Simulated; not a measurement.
# Electron–phonon scattering in HfB2 (P6/mmm), part 2 of 4

Question: is the lattice of HfB2 (P6/mmm) stable, and if so, what are its coupling constant and resistivity?

DFT PBE, scalar-relativistic, plane waves, PAW.

So far. Step 2 (Relaxing cell and atoms): The largest force is now zero by symmetry and the largest stress component 0.0088 GPa. Step 3 (Relaxing tightly for phonons): The largest force is now zero by symmetry and the largest stress component 0.0015 GPa, small enough for phonons. The relaxed cell has a = 3.144, c = 3.490 Å (conventional setting).

## Step 4: Phonons by linear response: q 2×2×2, k 6×6×4

Couplings are defined for a stable lattice alone, so phonons come first.

The input, input.yaml:

```yaml
crystal:
  lattice:
    - [3.1440034686, 0.0, 0.0]
    - [-1.5720017343, 2.7227868734, 0.0]
    - [0.0, 0.0, 3.4898551749]
  atoms:
    - { symbol: Hf, position: [0.0, 0.0, 0.0] }
    - { symbol: B, position: [0.3333333333, 0.6666666667, 0.5] }
    - { symbol: B, position: [0.6666666667, 0.3333333333, 0.5] }
kpoints:
  mp_grid: { grid: [6, 6, 4] }
hamiltonian:
  xc: pbe
scf:
  occupations: { method: methfessel_paxton, width: 0.2 }
output:
  eigenvalues: true
phonons:
  method: dfpt
  qmesh: [2, 2, 2]
  temperatures: { t_max: 1000, t_step: 50 }
  qpath:
    path:
      - [[0.0, 0.0, 0.0], [0.5, 0.0, 0.0], [0.33333333, 0.33333333, 0.0], [0.0, 0.0, 0.0], [0.0, 0.0, 0.5], [0.5, 0.0, 0.5], [0.33333333, 0.33333333, 0.5], [0.0, 0.0, 0.5]]
      - [[0.5, 0.0, 0.5], [0.5, 0.0, 0.0]]
      - [[0.33333333, 0.33333333, 0.5], [0.33333333, 0.33333333, 0.0]]
    npoints: 10
```

Run with:

```console
$ dft run input.yaml --threads 4 --pin off --max-ram 10240MiB --backend cpu --events-out ev --progress --plain --runs-dir out
```

Numbers of over 12 decimals in the logs are rounded to 6 here.

What it wrote:

```text
Warning: phonons: the dynamical matrix that this run interpolates holds no multipole term above the dipole-dipole one, and a site of this crystal is no centre of inversion, so its interpolated transverse optical and acoustic branches and sound speeds can stay off near Gamma, and the density of states and the thermodynamics with them. What a run solves at a wave vector of phonons.qpoints, Gamma apart, where the deck admits one, is free of this, and under fd what a larger phonons.supercell samples
[...]
Crystal: 3 atoms, lattice volume = 29.875 Å³
Basis set: ecut = 420 eV, 563 PW (Γ), exchange–correlation on 48×48×48 points (8 copies of the dense FFT grid, shifted against one another)
Bands: 20, of which v1, the nominal top of the filled ones, is band 16 counted from 1 (15 counted from 0)
Symmetry: 24 space group operations
k-points: 21 of 144
[...]
SCF iter   1: F=—  HF=-16036.167930 eV  |F-HF|=—  |Δ(HF+E_count)|=         —  Δρ=2.83e-3  dr2=3.21e-3  ethr=1.77e-3  ⟨swp⟩=3.9  Hψ=1623  notcnv=0
[...]
SCF iter   8: F=-16036.166964 eV  HF=-16036.166964 eV  |F-HF|=3.64e-12  |Δ(HF+E_count)|=  2.18e-11  S|Δr|=    0.00e0  Δρ=1.03e-7  dr2=8.20e-13  ethr=1.00e-12  ⟨swp⟩=5.5  Hψ=1963  notcnv=0
SCF 1 converged in 8 iterations: F = -16036.166964 eV  dr2 = 8.20e-13
[...]
SCF iter   1: F=—  HF=-16036.166964 eV  |F-HF|=—  |Δ(HF+E_count)|=         —  Δρ=1.44e-7  dr2=2.29e-12  ethr=5.10e-9  ⟨swp⟩=3.6  Hψ=3073  notcnv=0
eigensolver tolerance schedule: the retry pair's looser diagonalisation over-reported the residual by 712029.22 of it (diagonalisation noise at an unbounded share of the residual, at the tolerance the schedule requests for it); recorded, not acted on — ethr = c·dr2/N_el stays at c = 1.0e-1
[...]
SCF iter   2: F=-16036.166964 eV  HF=-16036.166964 eV  |F-HF|=3.64e-12  |Δ(HF+E_count)|=   9.90e-9  S|Δr|=    0.00e0  Δρ=9.97e-8  dr2=1.31e-12  ethr=1.00e-12  ⟨swp⟩=5.9  Hψ=1742  notcnv=0
SCF 2 converged in 2 iterations: F = -16036.166964 eV  dr2 = 1.31e-12
phonons: the bands overlap, so this run is a metal and interpolates without the dipole-dipole term. If the crystal is really an insulator or semiconductor, its LO-TO splitting is missing
NSCF: frozen V_eff on 21 k-points
[...]
DFPT response loops at q = (0, 0, 0) (fractional): preconditioner auto → Kerker (q_TF=auto, 2.760 Å⁻¹) (partly filled bands, converged f_vac=0.000); β = 1.00, the filter's whole step (`scf.mixing.beta` (0.50) is not read by the response loops under this deck's `scf.mixing.preconditioner`; to damp them name `kerker` or `kerker_dos`, under which they read `scf.mixing.beta`, and type it under 1.00, their step now; both keys bind the ground state too); Broyden in place of MSR1
[...]
SCF converged after 8 iterations
Stability not checked: this state was not tested for a lower state beside it, because cold or Methfessel-Paxton smearing, or corrected tetrahedra, fill the levels in a way that the test cannot read (fill_not_monotonic; see scf.lower_state_search)
Free energy (F): -16036.166964 eV
[...]
Internal energy: -16036.166113 eV  (E = F + TS)
E sigma→0 (E₀):  -16036.166752 eV
Entropy (-TS):   -0.000851 eV (-0.284 meV/atom)
Fermi energy:    20.044972 eV
[...]
--- Band table (eV; the first three rows and the last of 21) ---
  k-point 0: bands = [... 12 lower, 17.3973, 17.5085, 17.5085, 17.6355, 24.3743, 24.3743, 24.9980, 24.9980]
  k-point 1: bands = [... 12 lower, 14.2714, 18.1249, 18.1249, 20.5297, 21.7784, 21.7784, 23.3189, 23.3189]
  k-point 2: bands = [... 12 lower, 12.0550, 19.2437, 19.2437, 20.7115, 20.7115, 21.3884, 21.3884, 22.5662]
  k-point 20: bands = [... 12 lower, 11.3118, 14.8909, 17.2382, 17.2382, 24.7834, 25.7910, 27.2404, 27.2404]
--- Phonons (Γ-DFPT): 4 representative perturbations + reference (Σ response iterations 12) ---
  ASR residual: 2.320e-5 → 0.000e0 eV/Å²; symmetrization residual: 4.858e-7 eV/Å²
  ASR residual per site (eV/Å²): 2.32e-5 1.99e-5 1.99e-5
  Γ frequencies (cm⁻¹): 0.00 0.00 0.00 434.71 439.44 439.44 527.33 751.17 751.17
--- Phonons (arbitrary-q DFPT): 4 irreducible q on the 2×2×2 mesh ---
  q = [0.0000, 0.0000, 0.0000] (star 1, of the zone-centre solve; hermiticity 6.64e-8, symmetrization 7.46e-12): -0.00 0.00 0.00 434.71 439.44 439.44 527.33 751.17 751.17
  q = [0.0000, 0.0000, -0.5000] (star 1, 4 solved perturbations in 120 linear systems a pass and spin channel, the states on 39 of 144 k-point pairs; hermiticity 6.05e-9, symmetrization 7.13e-9): 150.85 150.85 185.72 417.69 417.69 503.23 631.84 808.55 808.55
  q = [0.0000, -0.5000, 0.0000] (star 3, 6 solved perturbations on 39 of 144 k-point pairs; hermiticity 2.67e-8, symmetrization 4.52e-14): 144.77 169.30 208.66 494.93 509.04 516.61 679.09 707.33 746.30
[...]
sum rule: each row above includes the acoustic sum rule's correction from the zone centre's row sums; it moved no ω² by more than (0.71 cm⁻¹)²
  mesh force constants: q→R imaginary residual 1.04e-17; ASR residual 2.320e-5 → 0.000e0 eV/Å²; symmetrization residual 2.842e-14 eV/Å²
  interpolated dispersion: 93 rows × 9 modes
  density of states and harmonic sums: on the 24×24×18 q-mesh, interpolated from the force constants of a 2×2×2 supercell (no non-analytic term)
  largest difference from the sums on the solved wave vectors: F 5.99e-2 eV, S 9.22e-5 and C_V 3.23e-5 eV/K
  zero-point energy: 0.258574 eV/cell   skipped modes (ω ≤ 0): 3   left out of the sums: 3.22e-5 of the cell's modes: C_V's classical limit lies that fraction below 3 k_B per atom; for a crystal, a wire or a layer, F and S can be off by more, and a phonons.interpolated_qmesh denser along its periods is the remedy for the sampling
```

It took 14 s on 4 threads of Arm Neoverse V1, shared host; peak memory 0.46 GiB; 51 s of CPU time.

The column dr2 measures how far the density is from self-consistency, as an energy; F and HF (Harris–Foulkes) agree once it is small.

Numbers from this step:

```yaml
zero_point_energy: 0.2586 eV/cell
share_of_imaginary_modes_in_the_plain_interpolation_between_solved_wavevectors: 0
highest_frequency_solved_or_plainly_interpolated: 808.6 cm⁻¹
debye_temperature_second_moment: 961 K
```

Solved on the 2×2×2 mesh alone; all other wavevectors are interpolated. The phonon branches at the labelled points (cm⁻¹):

| point | branch 1 | branch 2 | branch 3 | branch 4 | branch 5 | branch 6 | branch 7 | branch 8 | branch 9 |
| --- | --- | --- | --- | --- | --- | --- | --- | --- | --- |
| Γ | 0 | 0 | 0 | 435 | 439 | 439 | 527 | 751 | 751 |
| halfway | 121 | 126 | 170 | 466 | 467 | 517 | 559 | 721 | 767 |
| M | 145 | 169 | 209 | 495 | 509 | 517 | 679 | 707 | 746 |
| halfway | 159 | 173 | 202 | 499 | 507 | 562 | 682 | 708 | 722 |
| K | 177 | 184 | 184 | 505 | 505 | 636 | 676 | 676 | 712 |
| halfway | 135 | 138 | 179 | 474 | 490 | 514 | 579 | 720 | 762 |
| Γ | 0 | 0 | 0 | 435 | 439 | 439 | 527 | 751 | 751 |
| halfway | 104 | 104 | 136 | 429 | 429 | 469 | 582 | 780 | 780 |
| A | 151 | 151 | 186 | 418 | 418 | 503 | 632 | 809 | 809 |
| halfway | 167 | 171 | 173 | 463 | 520 | 533 | 622 | 781 | 795 |
| L | 165 | 181 | 189 | 520 | 547 | 603 | 680 | 735 | 742 |
| halfway | 164 | 184 | 190 | 555 | 559 | 595 | 682 | 714 | 740 |
| H | 164 | 190 | 190 | 576 | 576 | 620 | 678 | 678 | 734 |
| halfway | 171 | 171 | 175 | 486 | 526 | 554 | 618 | 775 | 786 |
| A | 151 | 151 | 186 | 418 | 418 | 503 | 632 | 809 | 809 |
| jump to L | 165 | 181 | 189 | 520 | 547 | 603 | 680 | 735 | 742 |
| halfway | 164 | 168 | 199 | 518 | 528 | 551 | 694 | 711 | 741 |
| M | 145 | 169 | 209 | 495 | 509 | 517 | 679 | 707 | 746 |
| jump to H | 164 | 190 | 190 | 576 | 576 | 620 | 678 | 678 | 734 |
| halfway | 170 | 186 | 186 | 542 | 542 | 628 | 677 | 677 | 723 |
| K | 177 | 184 | 184 | 505 | 505 | 636 | 676 | 676 | 712 |

The phonon branches as a text plot (rows in cm⁻¹):

```
    792 |                      ********          *****
    758 |********     *********       *****    ***       ***
    724 |  ***   **********              *******      ***   *****
    691 |     ********                   ******       ***********
    657 |     *      **                 *     **
    623 |          *** *        ********     *  ******      *****
    590 |    *    *     *      *       **********     **
    556 |   *         *  *    *       * ***** ** *    ***   **
    522 |***********  ********     ********     ***** ******  ***
    489 |  * ************ *     ***   **         * * *     *
    455 |****            *******   ***            ***
    421 |*                 **********               **
    387 |
    354 |
    320 |
    286 |
    253 |
    219 |     ****                                       ***
    185 |   **  *********        ********************************
    152 |    ******   ****     ******* ********** ************
    118 |  ***           **    **
     84 | **              *   *
     51 |**                * **
     17 |*                 **
         Γ      M   K       Γ     A      L   H      A|L   M|H   K
```

Lowest modes at the softest wavevector of the mesh. Modes at q = (0.500, 0.000, 0.000), with each element's share of the kinetic energy:

| mode | frequency (cm⁻¹) | Hf % | B % |
| --- | --- | --- | --- |
| 1 | 144.8 | 100 | 0 |
| 2 | 169.3 | 99 | 1 |
| 3 | 208.7 | 100 | 0 |
| 4 | 494.9 | 1 | 99 |
| 5 | 509.0 | 0 | 100 |
| 6 | 516.6 | 0 | 100 |

Displacements in mode 1 (144.8 cm⁻¹), the largest set to 1, in the home cell:
```
Hf1 -0.58  1.00  0.00
B2  -0.03  0.05  0.00
B3   0.03 -0.05  0.00
```

Displacements in mode 6 (516.6 cm⁻¹), the largest set to 1, in the home cell:
```
Hf1  0.00  0.00  0.00
B2  -0.58  1.00  0.00
B3  -0.58  1.00  0.00
```

Among the solved wavevectors the lowest mode, translations apart, is 145 cm⁻¹, so these are real on this k mesh.

## Step 5: Coupling and resistivity: q 2×2×2, k 6×6×4, scattering 12×12×8

A first run on coarse meshes.

Edit input.yaml of step 4 so:

```diff
@@ -27 +27,6 @@
     npoints: 10
+  electrical_resistivity:
+    mesh: [12, 12, 8]
+    temperatures: [20.0, 50.0, 77.0, 100.0, 150.0, 200.0, 300.0, 400.0, 600.0, 800.0]
+  superconductivity: { mesh: [12, 12, 8], eliashberg_equations: false }
+  electron_occupations: "off"
```

What it wrote:

```text
[...]
Crystal: 3 atoms, lattice volume = 29.875 Å³
Basis set: ecut = 420 eV, 563 PW (Γ), exchange–correlation on 48×48×48 points (8 copies of the dense FFT grid, shifted against one another)
Bands: 20, of which v1, the nominal top of the filled ones, is band 16 counted from 1 (15 counted from 0)
Symmetry: 24 space group operations
k-points: 21 of 144
[...]
SCF iter   1: F=—  HF=-16036.167930 eV  |F-HF|=—  |Δ(HF+E_count)|=         —  Δρ=2.83e-3  dr2=3.21e-3  ethr=1.77e-3  ⟨swp⟩=3.9  Hψ=1623  notcnv=0
[...]
SCF iter   8: F=-16036.166964 eV  HF=-16036.166964 eV  |F-HF|=3.64e-12  |Δ(HF+E_count)|=  2.18e-11  S|Δr|=    0.00e0  Δρ=1.03e-7  dr2=8.20e-13  ethr=1.00e-12  ⟨swp⟩=5.5  Hψ=1963  notcnv=0
SCF 1 converged in 8 iterations: F = -16036.166964 eV  dr2 = 8.20e-13
[...]
SCF iter   2: F=-16036.166964 eV  HF=-16036.166964 eV  |F-HF|=3.64e-12  |Δ(HF+E_count)|=   9.90e-9  S|Δr|=    0.00e0  Δρ=9.97e-8  dr2=1.31e-12  ethr=1.00e-12  ⟨swp⟩=5.9  Hψ=1742  notcnv=0
SCF 2 converged in 2 iterations: F = -16036.166964 eV  dr2 = 1.31e-12
[...]
SCF iter   1: F=—  HF=-16036.167930 eV  |F-HF|=—  |Δ(HF+E_count)|=         —  Δρ=2.83e-3  dr2=3.21e-3  ethr=1.77e-3  ⟨swp⟩=3.9  Hψ=1623  notcnv=0
[...]
SCF iter   8: F=-16036.166964 eV  HF=-16036.166964 eV  |F-HF|=3.64e-12  |Δ(HF+E_count)|=  2.18e-11  S|Δr|=    0.00e0  Δρ=1.03e-7  dr2=8.23e-13  ethr=1.00e-12  ⟨swp⟩=3.3  Hψ=1185  notcnv=0
SCF 3 converged in 8 iterations: F = -16036.166964 eV  dr2 = 8.23e-13
[...]
SCF converged after 8 iterations
[...]
Free energy (F): -16036.166964 eV
[...]
Internal energy: -16036.166113 eV  (E = F + TS)
E sigma→0 (E₀):  -16036.166752 eV
Entropy (-TS):   -0.000851 eV (-0.284 meV/atom)
Fermi energy:    20.044972 eV
[...]
--- Band table (eV; the first three rows and the last of 21) ---
  k-point 0: bands = [... 12 lower, 17.3973, 17.5085, 17.5085, 17.6355, 24.3743, 24.3743, 24.9980, 24.9980]
  k-point 1: bands = [... 12 lower, 14.2714, 18.1249, 18.1249, 20.5297, 21.7784, 21.7784, 23.3189, 23.3189]
  k-point 2: bands = [... 12 lower, 12.0550, 19.2437, 19.2437, 20.7115, 20.7115, 21.3884, 21.3884, 22.5662]
  k-point 20: bands = [... 12 lower, 11.3118, 14.8909, 17.2382, 17.2382, 24.7834, 25.7910, 27.2404, 27.2404]
[...]
ASR residual: 2.700e-5 → 0.000e0 eV/Å²; symmetrization residual: 1.126e-8 eV/Å²
  ASR residual per site (eV/Å²): 2.70e-5 2.02e-5 2.02e-5
  Γ frequencies (cm⁻¹): 0.00 0.00 0.00 434.71 439.44 439.44 527.33 751.17 751.17
--- Phonons (arbitrary-q DFPT): 4 irreducible q on the 2×2×2 mesh ---
[...]
interpolated dispersion: 93 rows × 9 modes
[...]
--- Electrical resistivity: potentials and phonons of a 2×2×2 supercell ---
  scattering by harmonic phonons alone, with no dipole-dipole term; scattering by other electrons, impurities, surfaces and spin disorder is left out, and so is spin–orbit coupling
  the resistivity is that of a variational response, whose dependence on the energy is improved iteratively
  at the Fermi level of each mesh (of a tensor a third of its trace):
           mesh   spin    states/(eV spin)  plasma energy (eV)         λ      λ_tr    ħω_log (meV)
        12×12×8                     0.1142              4.3118    0.1084    0.1140          37.871
          6×6×4                     0.1324              4.7507    0.1257    0.1334          40.112
  resistivity on the deck's mesh, µΩ·cm:
     T (K)       trace/3  mesh converged            xx            yy            zz    lowest order   relaxation time
     20.00     4.9403e-4              no     4.4134e-4     4.4134e-4     5.9942e-4       1.1686e-3         5.7302e-4
     50.00     8.1976e-2              no     6.7781e-2     6.7781e-2     1.1037e-1       1.3380e-1         8.4102e-2
     77.00     3.8906e-1              no     3.0974e-1     3.0974e-1     5.4772e-1       4.9068e-1         3.8638e-1
    100.00     7.6255e-1              no     5.9712e-1     5.9712e-1      1.0934e0       8.7370e-1         7.4629e-1
    150.00      1.7240e0              no      1.3424e0      1.3424e0      2.4871e0        1.8690e0          1.6726e0
    200.00      2.8780e0              no      2.2565e0      2.2565e0      4.1212e0        3.0748e0          2.7896e0
    300.00      5.5784e0              no      4.4502e0      4.4502e0      7.8349e0        5.8313e0          5.4120e0
    400.00      8.4233e0              no      6.8109e0      6.8109e0      1.1648e1        8.7085e0          8.1817e0
    600.00      1.3972e1              no      1.1492e1      1.1492e1      1.8932e1        1.4418e1          1.3592e1
    800.00      1.9318e1              no      1.6052e1      1.6052e1      2.5851e1        2.0096e1          1.8804e1
  mean free path at 20 K (of a tensor a third of its trace): 736873 nm by what each carries, 539847 by the Fermi surface alone
  Hall coefficient in a weak field at 20 K (a third of the trace): -2.710e-9 m³/C (how far it moves between the two finest meshes is not known); by each state's relaxation time: -3.105e-9 m³/C; by a constant relaxation time: -1.789e-9 m³/C
[...]
the resistivity times a path that all electrons share, by the Fermi surface of the deck's mesh alone (a third of the trace): 2.687e-15 Ω·m²
  not converged in the mesh (λ; λ_tr; the resistivity at 20 K by 80.13 %; the resistivity at 50 K by 19.65 %; the resistivity at 77 K by 12.23 %; the resistivity at 100 K by 9.90 %; the resistivity at 150 K by 8.19 %; the resistivity at 200 K by 7.56 %; the resistivity at 300 K by 6.76 %; the resistivity at 400 K by 6.36 %; the resistivity at 600 K by 6.25 %; the resistivity at 800 K by 6.44 %): between neighbouring  [...]
  vibrations of 8 cells: unjudged by the run; compare a larger repeat
  the changes of the potential over all sites missed a rigid shift's by 0.00 % (the site terms' by 0.03 %)
  between the force constants' wavevectors the phonons are obtained by Fourier interpolation alone: phonons.electron_occupations is off
--- Superconductivity: potentials and phonons of a 2×2×2 supercell ---
  pairing by harmonic phonons, in the closed forms alone; spin fluctuations are left out, and so is spin–orbit coupling
           mesh         λ    ħω_log (meV)  μ* declared at (meV)
        12×12×8    0.1084          37.871               54.451
          6×6×4    0.1257          40.112               56.223
  λ by the species' shares of the modes' patterns: Hf 0.0556, B 0.0528
  transition temperature on the deck's mesh (K), isotropic and anisotropic, restricted to the Fermi surface (FSR) and over the full bandwidth (FBW), and the last with the density of states resolved in a narrower window:
        μ*   McMillan   Allen–Dynes      iso. FSR      iso. FBW    aniso. FSR    aniso. FBW  narrow window
      0.08      0.000         0.000             -             -             -             -              -
      0.10      0.000         0.000             -             -             -             -              -
      0.12          -             -             -             -             -             -              -
      0.13          -             -             -             -             -             -              -
      0.14          -             -             -             -             -             -              -
      0.16          -             -             -             -             -             -              -
      0.20          -             -             -             -             -             -              -
  not judged without the Eliashberg equations: between neighbouring meshes, the two finest first, λ moves by 15.93 %
  vibrations of 8 cells: unjudged by the run; compare a larger repeat
[...]
```

The job ended after 36 s (4 threads; peak memory 0.58 GiB; 2.1 min of CPU time).

Numbers from this step:

- resistivity at 300 K: 5.578 μΩ cm, mean of the axes
- coupling constant λ: 0.1084
- density of states at the Fermi level: 0.1142 states/eV a spin and cell
- log mean phonon energy ħω_log: 37.87 meV
- transport coupling constant λ_tr: 0.1113, 0.1113, 0.1194 (xx, yy, zz)
- Drude plasma energy: 4.6, 4.6, 3.668 eV (xx, yy, zz)
- resistivity times mean free path: 23, 23, 34.59 × 10⁻¹⁶ Ω m² (xx, yy, zz)
- second-moment phonon energy ħω₂: 54.45 meV

The Eliashberg function α²F has structure finer than the step of the table below, so its rows give means over 2.5 meV, whole bins alone (the curve runs from 0.392 to 99.9 meV). Peaks (meV: height): α²F 20.75: 0.168, 65.40: 0.114, 83.41: 0.0548, 94.37: 0.0931; α²F tr 20.75: 0.183, 65.40: 0.127, 83.41: 0.0672, 95.16: 0.0991.

Table of Eliashberg function α²F by phonon energy; means over each step:

| phonon energy (meV) | α²F | α²F tr |
| --- | --- | --- |
| 2.5 | 0 | 0 |
| 5.0 | 7.0e-5 | 7.0e-5 |
| 7.5 | 3.9e-4 | 3.1e-4 |
| 10.0 | 0.00117 | 7.7e-4 |
| 12.5 | 0.00253 | 0.00182 |
| 15.0 | 0.00562 | 0.00490 |
| 17.5 | 0.0206 | 0.0209 |
| 20.0 | 0.0850 | 0.0887 |
| 22.5 | 0.0899 | 0.0985 |
| 25.0 | 0.0262 | 0.0284 |
| 27.5 | 0 | 0 |
| 30.0 | 0 | 0 |
| 32.5 | 0 | 0 |
| 35.0 | 0 | 0 |
| 37.5 | 0 | 0 |
| 40.0 | 0 | 0 |
| 42.5 | 0 | 0 |
| 45.0 | 0 | 0 |
| 47.5 | 0 | 0 |
| 50.0 | 0 | 0 |
| 52.5 | 0.00104 | 5.9e-4 |
| 55.0 | 0.00737 | 0.00618 |
| 57.5 | 0.0134 | 0.0132 |
| 60.0 | 0.0319 | 0.0298 |
| 62.5 | 0.0695 | 0.0748 |
| 65.0 | 0.105 | 0.112 |
| 67.5 | 0.0826 | 0.0888 |
| 70.0 | 0.0615 | 0.0613 |
| 72.5 | 0.0490 | 0.0469 |
| 75.0 | 0.0331 | 0.0328 |
| 77.5 | 0.0169 | 0.0179 |
| 80.0 | 0.0148 | 0.0172 |
| 82.5 | 0.0304 | 0.0366 |
| 85.0 | 0.0230 | 0.0279 |
| 87.5 | 0.0289 | 0.0394 |
| 90.0 | 0.0418 | 0.0525 |
| 92.5 | 0.0605 | 0.0616 |
| 95.0 | 0.0744 | 0.0768 |
| 97.5 | 0.0281 | 0.0243 |

Resistivity, by row:

| T (K) | ρ_xx (μΩ cm) | ρ_yy | ρ_zz | ρ by Ziman's lowest order, mean | ρ by relaxation times, mean | within 2 % of the coarser mesh |
| --- | --- | --- | --- | --- | --- | --- |
| 20 | 4.41e-4 | 4.41e-4 | 5.99e-4 | 0.001169 | 5.73e-4 | no |
| 50 | 0.06778 | 0.06778 | 0.1104 | 0.1338 | 0.0841 | no |
| 77 | 0.3097 | 0.3097 | 0.5477 | 0.4907 | 0.3864 | no |
| 100 | 0.5971 | 0.5971 | 1.093 | 0.8737 | 0.7463 | no |
| 150 | 1.342 | 1.342 | 2.487 | 1.869 | 1.673 | no |
| 200 | 2.256 | 2.256 | 4.121 | 3.075 | 2.79 | no |
| 300 | 4.45 | 4.45 | 7.835 | 5.831 | 5.412 | no |
| 400 | 6.811 | 6.811 | 11.65 | 8.709 | 8.182 | no |
| 600 | 11.49 | 11.49 | 18.93 | 14.42 | 13.59 | no |
| 800 | 16.05 | 16.05 | 25.85 | 20.1 | 18.8 | no |

By its own test the run is not converged in the mesh. λ = 0.108 and 5.58 μΩ cm at 300 K. The run's own test puts 7 % between its two finest meshes on the component of the resistivity at 300 K that moves most, so it is not converged. By the run's own test λ moves by 16 % between its two finest scattering meshes.

(Continued in part 3 of 4.)

[Logs are printed without paths, hosts, clocks, repeated set-up lines and the standing remarks that a program may print on its own settings, such as how far it seeks lower states.]

[Hosts, paths, dates, database ids (printed as entryN), source tags and the programs' standing remarks are cut or masked in the printed files.]
